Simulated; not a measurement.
# SiC (model cell, started as NiAs type): from the cell to its phonons, part 2 of 3

Wanted: phonon frequencies of SiC (model cell, started as NiAs type) and what follows from them.

DFT PBEsol, scalar-relativistic, plane waves, PAW.

So far. Step 4 (Tight relaxation): The forces vanish by symmetry and the pressure is -0.008 GPa, within the tolerances set. The cell now holds 8.34 Å³/atom. The relaxed cell has a = 2.852, c = 4.732 Å (conventional setting).

The structure was built from a prototype and need not be the compound's stable phase.

### Step 5. Linear response at the zone centre

The zone centre comes first: it holds the modes that light can see, as far as symmetry allows. No field response is asked, since the mesh shows no gap.

Input file input.yaml:

```yaml
crystal:
  lattice:
    - [2.8523935196, 0.0, 0.0]
    - [-1.4261967598, 2.4702452496, 0.0]
    - [0.0, 0.0, 4.7322581433]
  atoms:
    - { symbol: Si, position: [0.0, 0.0, 0.0] }
    - { symbol: Si, position: [0.0, 0.0, 0.5] }
    - { symbol: C, position: [0.3333333333, 0.6666666667, 0.25] }
    - { symbol: C, position: [0.6666666667, 0.3333333333, 0.75] }
kpoints:
  mp_grid: { grid: [15, 15, 8] }
hamiltonian:
  xc: pbesol
scf:
  occupations: { method: methfessel_paxton, width: 0.15 }
output:
  eigenvalues: true
phonons:
  method: dfpt
```

On the command line:

```console
$ dft run input.yaml --threads 4 --pin off --max-ram 7168MiB --backend cpu --events-out ev --progress --plain --runs-dir out
```

Numbers of over 12 decimals in the logs are rounded to 6 here.

Log:

```text
[...]
Crystal: 4 atoms, lattice volume = 33.344 Å³
Basis set: ecut = 420 eV, 651 PW (Γ), exchange–correlation on 40×40×64 points (8 copies of the dense FFT grid, shifted against one another)
Bands: 12, of which v1, the nominal top of the filled ones, is band 8 counted from 1 (7 counted from 0)
Symmetry: 24 space group operations
k-points: 488 of 1800 (irreducible under 2 space group operations, time reversal used)
[...]
SCF iter   1: F=—  HF=-1734.589724 eV  |F-HF|=—  |Δ(HF+E_count)|=         —  Δρ=6.93e-3  dr2=1.41e-2  ethr=1.77e-3  ⟨swp⟩=5.2  Hψ=37830  notcnv=0
[...]
SCF iter   8: F=-1734.585859 eV  HF=-1734.585859 eV  |F-HF|=4.55e-13  |Δ(HF+E_count)|=  2.61e-11  S|Δr|=    0.00e0  Δρ=2.72e-8  dr2=1.47e-13  ethr=1.00e-12  ⟨swp⟩=4.0  Hψ=27586  notcnv=0
SCF 1 converged in 8 iterations: F = -1734.585859 eV  dr2 = 1.47e-13
[...]
DFPT response loops at Γ: preconditioner auto → Kerker (q_TF=auto, 2.414 Å⁻¹) (partly filled bands, converged f_vac=0.000); β = 1.00, the filter's whole step (`scf.mixing.beta` (0.50) is not read by the response loops under this deck's `scf.mixing.preconditioner`; to damp them name `kerker` or `kerker_dos`, under which they read `scf.mixing.beta`, and type it under 1.00, their step now; both keys bind the ground state too); Broyden in place of MSR1
SCF converged after 8 iterations
[...]
Free energy (F): -1734.585859 eV
[...]
Internal energy: -1734.586157 eV  (E = F + TS)
E sigma→0 (E₀):  -1734.585934 eV
Entropy (-TS):   0.000298 eV (0.074 meV/atom)
Fermi energy:    13.670947 eV
[...]
--- Band table (eV; the first three rows and the last of 488) ---
  k-point 0: bands = [... 4 lower, 13.0019, 13.5481, 13.5481, 13.8420, 19.2050, 19.5936, 21.3125, 21.9104]
  k-point 1: bands = [... 4 lower, 13.0333, 13.2172, 13.5410, 13.5410, 19.2944, 19.6044, 21.6383, 21.6383]
  k-point 2: bands = [... 4 lower, 13.1192, 13.1192, 13.5143, 13.5143, 19.4340, 19.6281, 21.1597, 21.1597]
  k-point 487: bands = [... 4 lower, 6.7310, 9.0752, 9.9253, 11.5035, 14.8545, 19.5762, 20.2642, 22.0807]
--- Phonons (Γ-DFPT): 4 representative perturbations + reference, on 488 of 1800 k-points (Σ response iterations 12) ---
  k mesh reduced under 2 symmetry operations, with k and −k counted as one. Each operation leaves every solved perturbation unchanged. A smaller set is not used because it would not reduce the number of displacements times k-points to solve
  ASR residual: 1.160e-5 → 0.000e0 eV/Å²; symmetrization residual: 1.569e-6 eV/Å²
  ASR residual per site (eV/Å²): 6.03e-6 6.03e-6 1.16e-5 1.16e-5
  Γ frequencies (cm⁻¹): 0.00 0.00 0.00 182.42 182.42 362.94 538.80 538.80 561.37 561.37 769.14 778.44
  non-analytic LO–TO correction: not included (Born effective charges unavailable; polar crystals: no LO–TO splitting at Γ)
```

Run time: 16 s. Hardware: 4 threads of Intel Xeon Platinum 8488C (Sapphire Rapids), shared host; peak memory 1 GiB; 58 s of CPU time.

In the SCF lines HF is the Harris–Foulkes energy and dr2 the Hartree energy of the density residual, in eV; the loop may stop once dr2 is under the threshold and the program's other checks hold. Hψ counts applications of the Hamiltonian.

This step gave:

```
sum-rule residual before enforcement                    : 1.16e-5 eV/Å²
point group                                             : 6/mmm
highest optical mode at the zone centre (no LO-TO term) : 778.4 cm⁻¹
lowest optical zone-centre mode                         : 182.4 cm⁻¹
```

Patterns of degenerate modes are one choice out of their space. The modes at Γ (shares of kinetic energy by element, %):

```csv
mode,frequency (cm⁻¹),symmetry,Si %,C %
1,0.0,acoustic,70,30
2,0.0,acoustic,70,30
3,0.0,acoustic,70,30
4,182.4,E2u,100,0
5,182.4,E2u,100,0
6,362.9,A2u,30,70
7,538.8,E1u,30,70
8,538.8,E1u,30,70
9,561.4,E2g,0,100
10,561.4,E2g,0,100
11,769.1,B1g,0,100
12,778.4,B2u,100,0
```

Displacements in mode 5 (182.4 cm⁻¹), the largest set to 1:
```
Si1  1.00  0.00  0.00
Si2 -1.00  0.00  0.00
C3   0.00  0.00  0.00
C4   0.00  0.00  0.00
```

Displacements in mode 6 (362.9 cm⁻¹), the largest set to 1:
```
Si1  0.00  0.00 -0.43
Si2  0.00  0.00 -0.43
C3   0.00  0.00  1.00
C4   0.00  0.00  1.00
```

Before it was imposed, the acoustic sum rule was missed by 1.2e-5 eV/Å². Small misses are needed for a sound result but don't prove that mesh and cutoff are converged. The lowest optical mode is real, 182 cm⁻¹.

### Step 6. Phonons on a q mesh

Stability and thermal properties need the whole zone. Linear response on a 3×3×2 q mesh gives force constants as far as a supercell of that size would.

Changes to input.yaml since step 5:

```diff
@@ -20 +20,9 @@
   method: dfpt
+  qmesh: [3, 3, 2]
+  temperatures: { t_max: 1000, t_step: 50 }
+  qpath:
+    path:
+      - [[0.0, 0.0, 0.0], [0.5, 0.0, 0.0], [0.33333333, 0.33333333, 0.0], [0.0, 0.0, 0.0], [0.0, 0.0, 0.5], [0.5, 0.0, 0.5], [0.33333333, 0.33333333, 0.5], [0.0, 0.0, 0.5]]
+      - [[0.5, 0.0, 0.5], [0.5, 0.0, 0.0]]
+      - [[0.33333333, 0.33333333, 0.5], [0.33333333, 0.33333333, 0.0]]
+    npoints: 10
```

Log:

```text
Warning: phonons: the dynamical matrix that this run interpolates holds no multipole term above the dipole-dipole one, and a site of this crystal is no centre of inversion, so its interpolated transverse optical and acoustic branches and sound speeds can stay off near Gamma, and the density of states and the thermodynamics with them. What a run solves at a wave vector of phonons.qpoints, Gamma apart, where the deck admits one, is free of this, and under fd what a larger phonons.supercell samples
[...]
Crystal: 4 atoms, lattice volume = 33.344 Å³
Basis set: ecut = 420 eV, 651 PW (Γ), exchange–correlation on 40×40×64 points (8 copies of the dense FFT grid, shifted against one another)
Bands: 12, of which v1, the nominal top of the filled ones, is band 8 counted from 1 (7 counted from 0)
Symmetry: 24 space group operations
k-points: 135 of 1800
[...]
SCF iter   1: F=—  HF=-1734.589720 eV  |F-HF|=—  |Δ(HF+E_count)|=         —  Δρ=6.93e-3  dr2=1.41e-2  ethr=1.77e-3  ⟨swp⟩=5.2  Hψ=10444  notcnv=0
[...]
SCF iter   8: F=-1734.585859 eV  HF=-1734.585859 eV  |F-HF|=4.55e-13  |Δ(HF+E_count)|=  2.52e-11  S|Δr|=    0.00e0  Δρ=2.77e-8  dr2=1.55e-13  ethr=1.00e-12  ⟨swp⟩=4.0  Hψ=7611  notcnv=0
SCF 1 converged in 8 iterations: F = -1734.585859 eV  dr2 = 1.55e-13
[...]
SCF iter   3: F=-1734.585859 eV  HF=-1734.585859 eV  |F-HF|=3.87e-12  |Δ(HF+E_count)|=  5.23e-12  S|Δr|=    0.00e0  Δρ=1.24e-7  dr2=4.71e-12  ethr=1.00e-12  ⟨swp⟩=1.3  Hψ=4308  notcnv=0
SCF 2 converged in 3 iterations: F = -1734.585859 eV  dr2 = 4.71e-12
phonons: the bands overlap, so this run is a metal and interpolates without the dipole-dipole term. If the crystal is really an insulator or semiconductor, its LO-TO splitting is missing
NSCF: frozen V_eff on 135 k-points
WARN: eigensolver did not converge in 9 slots of this pass, the one above among them; of largest residual over every band (k=5): 1 band(s) unlocked (lowest unlocked band 11, counted from 0; max residual 6.22e-4 eV among the unlocked bands, 6.22e-4 eV over every band); of lowest unlocked band (k=1): band 11
[...]
DFPT response loops at q = (0, 0, 0) (fractional): preconditioner auto → Kerker (q_TF=auto, 2.414 Å⁻¹) (partly filled bands, converged f_vac=0.000); β = 1.00, the filter's whole step (`scf.mixing.beta` (0.50) is not read by the response loops under this deck's `scf.mixing.preconditioner`; to damp them name `kerker` or `kerker_dos`, under which they read `scf.mixing.beta`, and type it under 1.00, their step now; both keys bind the ground state too); Broyden in place of MSR1
[...]
SCF converged after 8 iterations
[...]
Free energy (F): -1734.585859 eV
[...]
Internal energy: -1734.586157 eV  (E = F + TS)
E sigma→0 (E₀):  -1734.585934 eV
Entropy (-TS):   0.000298 eV (0.074 meV/atom)
Fermi energy:    13.670947 eV
[...]
--- Band table (eV; the first three rows and the last of 135) ---
  k-point 0: bands = [... 4 lower, 13.0019, 13.5481, 13.5481, 13.8420, 19.2050, 19.5936, 21.3125, 21.9104]
  k-point 1: bands = [... 4 lower, 13.0333, 13.2172, 13.5410, 13.5410, 19.2944, 19.6044, 21.6383, 21.6383]
  k-point 2: bands = [... 4 lower, 13.1192, 13.1192, 13.5143, 13.5143, 19.4340, 19.6281, 21.1597, 21.1597]
  k-point 134: bands = [... 4 lower, 5.4693, 5.4693, 12.5088, 12.5088, 17.5825, 17.5825, 18.3282, 18.3282]
--- Phonons (Γ-DFPT): 4 representative perturbations + reference (Σ response iterations 12) ---
  ASR residual: 1.258e-5 → 0.000e0 eV/Å²; symmetrization residual: 1.809e-7 eV/Å²
  ASR residual per site (eV/Å²): 6.33e-6 6.33e-6 1.26e-5 1.26e-5
[...]
--- Phonons (arbitrary-q DFPT): 6 irreducible q on the 3×3×2 mesh ---
  q = [0.0000, 0.0000, 0.0000] (star 1, of the zone-centre solve; hermiticity 1.09e-8, symmetrization 2.25e-15): -0.00 -0.00 0.00 182.42 182.42 362.94 538.80 538.80 561.37 561.37 769.14 778.44
  q = [0.0000, 0.0000, -0.5000] (star 1, 4 solved perturbations in 1135 linear systems a pass and spin channel, the states on 488 of 1800 k-point pairs; hermiticity 1.94e-8, symmetrization 1.31e-10): 131.43 131.43 131.43 131.43 475.39 475.39 576.50 576.50 576.50 576.50 746.96 746.96
[...]
sum rule: each row above includes the acoustic sum rule's correction from the zone centre's row sums; it moved no ω² by more than (0.53 cm⁻¹)²
  mesh force constants: q→R imaginary residual 1.33e-16; ASR residual 1.258e-5 → 0.000e0 eV/Å²; symmetrization residual 1.421e-14 eV/Å²
  interpolated dispersion: 93 rows × 12 modes
  density of states and harmonic sums: on the 27×27×14 q-mesh, interpolated from the force constants of a 3×3×2 supercell (no non-analytic term)
  largest difference from the sums on the solved wave vectors: F 1.38e-2 eV, S 2.81e-5 and C_V 1.43e-5 eV/K
  zero-point energy: 0.366334 eV/cell   skipped modes (ω ≤ 0): 3   left out of the sums: 2.45e-5 of the cell's modes: C_V's classical limit lies that fraction below 3 k_B per atom; for a crystal, a wire or a layer, F and S can be off by more, and a phonons.interpolated_qmesh denser along its periods is the remedy for the sampling
```

The job ended after 94 s (4 threads; peak memory 1.3 GiB; 5.9 min of CPU time).

This step gave:

```yaml
sum_rule_residual_before_enforcement: 1.26e-5 eV/Å²
lowest_frequency_on_the_path: 0 cm⁻¹
highest_frequency_on_the_path_or_at_a_solved_wavevector: 822.6 cm⁻¹
mean_frequency: 492.5 cm⁻¹
debye_temperature_second_moment: 979 K
logarithmic_mean_frequency: 450.8 cm⁻¹
lowest_mode_on_the_q_mesh_acoustic_modes_at_gamma_apart: 131.4 cm⁻¹
zero_point_energy_per_atom: 91.58 meV
heat_capacity_at_300_k: 15.94 J/(mol atoms K)
vibrational_entropy_at_300_k: 11.15 J/(mol atoms K)
```

Frequencies (cm⁻¹) solved at each irreducible wavevector; negative means imaginary. Frequencies by wavevector, by row:

```csv
q in reciprocal lattice units,star,mode 1,mode 2,mode 3,mode 4,mode 10,mode 11,mode 12
0 0 0,1,0,0,0,182.4,561.4,769.1,778.4
0 0 -0.5,1,131.4,131.4,131.4,131.4,576.5,747,747
0 0.3333 0,6,147.3,242.7,245.3,335.7,689.6,754.5,795.6
0 0.3333 -0.5,6,250.8,250.8,398.3,398.3,600.6,779.6,779.6
0.3333 0.3333 0,2,158.4,345.4,345.4,428.4,740.4,759.3,759.3
0.3333 0.3333 -0.5,2,350.9,350.9,437.4,437.4,677.9,781.5,781.5
```

Interpolated from a 3×3×2 q mesh, rough between the solved points. Phonon branches along the path, in cm⁻¹:

| point | branch 1 | branch 2 | branch 3 | branch 4 | branch 9 | branch 10 | branch 11 | branch 12 |
| --- | --- | --- | --- | --- | --- | --- | --- | --- |
| Γ | 0 | 0 | 0 | 182 | 561 | 561 | 769 | 778 |
| halfway | 132 | 217 | 225 | 292 | 640 | 721 | 728 | 738 |
| M | 153 | 251 | 266 | 376 | 619 | 676 | 813 | 819 |
| halfway | 156 | 296 | 317 | 370 | 595 | 698 | 784 | 799 |
| K | 158 | 346 | 346 | 428 | 605 | 740 | 759 | 759 |
| halfway | 141 | 245 | 256 | 310 | 651 | 710 | 725 | 757 |
| Γ | 0 | 0 | 0 | 182 | 561 | 561 | 769 | 778 |
| halfway | 83 | 83 | 164 | 164 | 573 | 573 | 652 | 822 |
| A | 131 | 131 | 131 | 131 | 576 | 576 | 747 | 747 |
| halfway | 221 | 221 | 341 | 341 | 593 | 593 | 754 | 754 |
| L | 275 | 275 | 424 | 424 | 608 | 608 | 810 | 810 |
| halfway | 311 | 311 | 424 | 424 | 643 | 643 | 797 | 797 |
| H | 351 | 351 | 437 | 437 | 678 | 678 | 782 | 782 |
| halfway | 249 | 249 | 363 | 363 | 613 | 613 | 760 | 760 |
| A | 131 | 131 | 131 | 131 | 576 | 576 | 747 | 747 |
| jump to L | 275 | 275 | 424 | 424 | 608 | 608 | 810 | 810 |
| halfway | 262 | 271 | 282 | 411 | 566 | 661 | 804 | 823 |
| M | 153 | 251 | 266 | 376 | 619 | 676 | 813 | 819 |
| jump to H | 351 | 351 | 437 | 437 | 678 | 678 | 782 | 782 |
| halfway | 274 | 354 | 354 | 420 | 583 | 734 | 772 | 772 |
| K | 158 | 346 | 346 | 428 | 605 | 740 | 759 | 759 |

Tetrahedra on a 27×27×14 mesh, mean over bins of 10 cm-1. Interpolated from a 3×3×2 q mesh, rough between the solved points. Phonon density of states against wavenumber; read off at these points:

wavenumber (cm⁻¹), phonon density of states (1/cm⁻¹/cell) and a bar:
```
        5     0.0000 
       35     0.0001 
       65     0.0003 
       85     0.0007 #
      115     0.0016 #
      145     0.0041 ####
      175     0.0087 #######
      205     0.0117 ##########
      235     0.0154 #############
      255     0.0240 ####################
      265     0.0265 #######################
      285     0.0209 ##################
      315     0.0158 #############
      345     0.0149 #############
      375     0.0164 ##############
      405     0.0147 #############
      425     0.0167 ##############
      445     0.0336 #############################
      455     0.0276 #######################
      485     0.0186 ################
      505     0.0226 ###################
      515     0.0220 ###################
      545     0.0158 #############
      575     0.0263 ######################
      595     0.0239 ####################
      605     0.0267 #######################
      625     0.0201 #################
      655     0.0153 #############
      685     0.0124 ###########
      715     0.0086 #######
      745     0.0094 ########
      765     0.0254 ######################
      785     0.0353 ##############################
      795     0.0279 ########################
      825     0.0021 ##
```

Phonopy on the run's constants, 21x21x13 mesh, Gaussian sigma 6.2 cm-1. Interpolated from a 3×3×2 q mesh, rough between the solved points. The partial phonon density of states by wavenumber; read off at these points; values in 1/cm⁻¹/cell:

| wavenumber (cm⁻¹) | C | Si |
| --- | --- | --- |
| 0.0 | 1.0e-5 | 2.0e-5 |
| 25.0 | 1.8e-5 | 5.3e-5 |
| 50.0 | 6.0e-5 | 1.4e-4 |
| 75.0 | 1.4e-4 | 3.8e-4 |
| 100.0 | 3.0e-4 | 9.1e-4 |
| 125.0 | 4.3e-4 | 0.00171 |
| 150.0 | 7.1e-4 | 0.00590 |
| 175.0 | 9.3e-4 | 0.00991 |
| 200.0 | 0.00106 | 0.0100 |
| 225.0 | 9.9e-4 | 0.0116 |
| 250.0 | 0.00166 | 0.0196 |
| 262.7 | 0.00154 | 0.0283 |
| 275.0 | 0.00101 | 0.0233 |
| 300.0 | 0.00107 | 0.0167 |
| 325.0 | 8.7e-4 | 0.0147 |
| 350.0 | 0.00103 | 0.0126 |
| 375.0 | 0.00225 | 0.0131 |
| 400.0 | 0.00298 | 0.0122 |
| 425.0 | 0.00804 | 0.0107 |
| 450.0 | 0.0180 | 0.0110 |
| 475.0 | 0.0119 | 0.0110 |
| 500.0 | 0.0112 | 0.00970 |
| 525.0 | 0.0115 | 0.00732 |
| 550.0 | 0.0113 | 0.00413 |
| 575.0 | 0.0172 | 0.00694 |
| 579.0 | 0.0177 | 0.00782 |
| 600.0 | 0.0163 | 0.00838 |
| 625.0 | 0.0156 | 0.00436 |
| 650.0 | 0.0132 | 0.00224 |
| 675.0 | 0.0128 | 0.00200 |
| 700.0 | 0.00838 | 0.00220 |
| 725.0 | 0.00664 | 0.00187 |
| 750.0 | 0.0104 | 0.00143 |
| 775.0 | 0.0269 | 0.00234 |
| 786.2 | 0.0302 | 0.0024 |
| 800.0 | 0.0215 | 0.00195 |
| 825.0 | 0.00360 | 2.6e-4 |
| 850.0 | 0 | 0 |

(Part 2 of 3 ends here.)

[Logs are printed without paths, hosts, clocks, repeated set-up lines and the standing remarks that a program may print on its own settings, such as how far it seeks lower states.]

[Hosts, paths, dates, database ids (printed as entryN), source tags and the programs' standing remarks are cut or masked in the printed files.]
